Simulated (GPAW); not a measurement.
Consider wurtzite (GaN)1-x(InN)x, x = 0.25.

```xyz
16
Lattice="6.5560 0.0000 0.0000 0.0000 5.6777 0.0000 0.0000 0.0000 5.3145" Properties=species:S:1:pos:R:3 pbc="T T T"
Ga    6.5166    0.0073    0.0069
N     6.4505    1.8282    0.7021
Ga    6.5300    1.8768    2.6573
N     6.5431    0.0230    3.3388
In    1.6035    2.8622    0.0091
N     1.6277    4.8826    0.6899
Ga    1.6022    4.7680    2.6577
N     1.5450    2.8893    3.1893
Ga    3.3138    5.6346    0.0003
N     3.3745    1.8357    0.5316
In    3.3167    1.8633    2.6663
N     3.2892    5.5201    3.3469
Ga    4.9461    2.8481    0.0003
N     4.9287    4.7022    0.6819
Ga    4.9556    4.7181    2.6641
N     5.0260    2.8973    3.3594
```

Absorber: atom 2, with 2 Ga at 1.95 Å, 1 Ga at 1.96 Å and 1 In at 2.11 Å (distorted tetrahedral). Method: GPAW, PBE, excited-electron core hole (neutral cell), 16-atom cell with 5.3 Å between holes, 4×4×4 k points, dipole transitions, Gaussian full width 0.9 eV up to 4 eV, rising linearly to 3.5 eV at 25 eV.

Question: Predict the near-edge structure at the N K edge.

Main maxima up to 24 eV above the zero (height): 5.8 eV (3.08) and 22.9 eV (1.07). A K edge sees empty p states on the absorber. The total-energy difference is 405.90 eV. One term is added: -7.82 eV, since the hole is spin-paired here and a spin-polarised one costs that much less in the free atom (computed apart). The photon energy is then 398.08 eV. The functional leaves an error of a few eV in such absolute values.

The N K spectrum (energy from the bottom of the conduction band, which holds the excited electron; intensity scaled to a mean of 1 over the first 20 eV):

| E (eV) | isotropic | ε ∥ x | ε ∥ y | ε ∥ z |
| --- | --- | --- | --- | --- |
| -2.0 | 0.00 | 0.00 | 0.00 | 0.00 |
| -1.4 | 0.00 | 0.00 | 0.00 | 0.00 |
| -0.8 | 0.00 | 0.00 | 0.00 | 0.00 |
| -0.2 | 0.00 | 0.00 | 0.00 | 0.00 |
| 0.4 | 0.01 | 0.02 | 0.01 | 0.00 |
| 1.0 | 0.07 | 0.09 | 0.08 | 0.05 |
| 1.6 | 0.21 | 0.26 | 0.20 | 0.17 |
| 2.2 | 0.47 | 0.64 | 0.41 | 0.35 |
| 2.8 | 1.03 | 1.09 | 1.03 | 0.95 |
| 3.4 | 1.64 | 1.54 | 1.69 | 1.69 |
| 4.0 | 1.84 | 1.69 | 1.89 | 1.95 |
| 4.6 | 2.14 | 1.97 | 1.94 | 2.51 |
| 5.2 | 2.52 | 2.53 | 2.60 | 2.41 |
| 5.8 | 3.08 | 3.11 | 3.40 | 2.72 |
| 6.4 | 2.63 | 2.30 | 2.95 | 2.65 |
| 7.0 | 1.92 | 1.44 | 2.08 | 2.24 |
| 7.6 | 1.52 | 1.04 | 1.49 | 2.04 |
| 8.2 | 1.39 | 1.08 | 1.15 | 1.93 |
| 8.8 | 1.14 | 1.15 | 0.89 | 1.37 |
| 9.4 | 0.96 | 1.14 | 0.86 | 0.89 |
| 10.0 | 0.93 | 1.17 | 1.01 | 0.61 |
| 10.6 | 0.93 | 1.18 | 1.13 | 0.48 |
| 11.2 | 0.88 | 1.07 | 1.11 | 0.46 |
| 11.8 | 0.76 | 0.89 | 0.91 | 0.49 |
| 12.4 | 0.63 | 0.69 | 0.64 | 0.55 |
| 13.0 | 0.52 | 0.52 | 0.44 | 0.60 |
| 13.6 | 0.45 | 0.40 | 0.32 | 0.61 |
| 14.2 | 0.40 | 0.34 | 0.28 | 0.57 |
| 14.8 | 0.39 | 0.33 | 0.30 | 0.54 |
| 15.4 | 0.42 | 0.36 | 0.37 | 0.54 |
| 16.0 | 0.46 | 0.40 | 0.44 | 0.55 |
| 16.6 | 0.50 | 0.43 | 0.49 | 0.59 |
| 17.2 | 0.54 | 0.46 | 0.52 | 0.65 |
| 17.8 | 0.59 | 0.50 | 0.56 | 0.72 |
| 18.4 | 0.65 | 0.56 | 0.63 | 0.76 |
| 19.0 | 0.71 | 0.63 | 0.72 | 0.78 |
| 19.6 | 0.76 | 0.70 | 0.81 | 0.77 |
| 20.2 | 0.81 | 0.76 | 0.91 | 0.77 |
| 20.8 | 0.88 | 0.82 | 1.01 | 0.80 |
| 21.4 | 0.95 | 0.89 | 1.09 | 0.88 |
| 22.0 | 1.02 | 0.95 | 1.12 | 1.00 |
| 22.6 | 1.06 | 0.98 | 1.10 | 1.10 |
| 23.2 | 1.06 | 0.98 | 1.05 | 1.16 |
| 23.8 | 1.02 | 0.94 | 0.97 | 1.14 |
| 24.4 | 0.95 | 0.88 | 0.91 | 1.05 |
| 25.0 | 0.87 | 0.82 | 0.87 | 0.93 |
| 25.6 | 0.81 | 0.77 | 0.85 | 0.80 |
| 26.2 | 0.76 | 0.74 | 0.83 | 0.70 |

The holes are only 5.3 Å apart, so the shape is probably not converged with cell size; no larger cell was run here. The mesh is coarse (0.30 Å⁻¹ between points), so small maxima may be mesh ripples. Lifetime broadening is put in by hand, and intensities beyond about 20 eV depend on it and on the partial waves.

Run times and hardware (GPAW, PBE, InGa3N4, 16 atoms, cutoff 500 eV), all on 4 MPI ranks of Arm Neoverse V2, shared host:

| run | k-mesh | spectrum's k-mesh | empty bands | core hole | wall time |
| --- | --- | --- | --- | --- | --- |
| SCF | 3×4×4 | – | – | – | 43 s |
| core-level spectrum | 3×3×3 | 4×4×4 | 103 | XCH | 1.8 min |

[Banner, clock and machine lines of the logs are left out without a mark of their own.]

[Logs are printed without paths, hosts, clocks, repeated set-up lines and the standing remarks that a program may print on its own settings, such as how far it seeks lower states.]

[Hosts, paths, dates, database ids (printed as entryN), source tags and the programs' standing remarks are cut or masked in the printed files.]

[Lists of maxima count a maximum above −3 eV only where it reaches 4 % of the highest in the window and stands out from its surroundings by 2 % of it (1.5 % where it reaches 55 %); shoulders and weaker maxima are passed over, and of the rest the first, up to two pre-edge ones and the few strongest are named.]
